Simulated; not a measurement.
Records of electronic-structure calculations.

### How settings change the result for Ru(0001) slab (54 atoms)

The cell holds 54 atoms: 54 Ru. Cell: a = 8.118 Å, b = 8.118 Å, c = 22.705 Å, α = 90.0°, β = 90.0°, γ = 60.0°. It derives from Ru (hcp). hcp Ru (a = 2.706 A, c = 4.282 A), (0001) slab of 3 repeat layers, 3 x 3 surface cells, 12 A of vacuum; not relaxed, displaced by a Gaussian of 0.02 A. Vacuum lies along c.

| Property | Result |
| --- | --- |
| method | Kohn-Sham DFT, PBE, PAW (set soft_2), plane waves (and 1 further level or step) |
| program | unnamed code |
| settings of one run | cutoff 420 eV, 3×3×1 k-mesh, cold occupations, smearing width 0.15 eV, threads 4, repeats 1×1×1 |
| cost | 4 runs, 32 min in all on 4 threads of Arm Neoverse V2, shared host (the runs of this entry) |
| notes | The program’s warnings: slots ram shed and xc potential rough in thin density. In the reference run: 43 levels are partly filled, by over 2 % (on the run’s k-points), as in a metal. The geometry was built by rule, was displaced at random and isn’t relaxed at this level: its force components are 0.43 eV/Å r.m.s. Beside vacuum, support functions can miss their usual error bounds without a warning. |
| free energy per atom | -5878.3298 eV/atom |
| r.m.s. force component | 0.4311 eV/Å |
| potential in mid-vacuum, over the Fermi level | 5.109 eV |
| wall time of the 4 DFT runs | 32 min |

Tightening the reference moves its forces by 0.0016 % with cutting off the images along the normal, within the tolerance. No finished run tests a higher cutoff or a denser k-mesh on its own, so convergence there is open, and in a cell without a clear gap sampling can be the largest error. Of the other numerical variants, support functions medium (0.24 %) stays within 1 % of the reference; Γ point alone (115 %) lies over 1 %. Differences between support functions and plane waves include what basis error the plane-wave run still has.

[Hosts, paths, dates, database ids (printed as entryN), source tags and the programs' standing remarks are cut or masked in the printed files.]
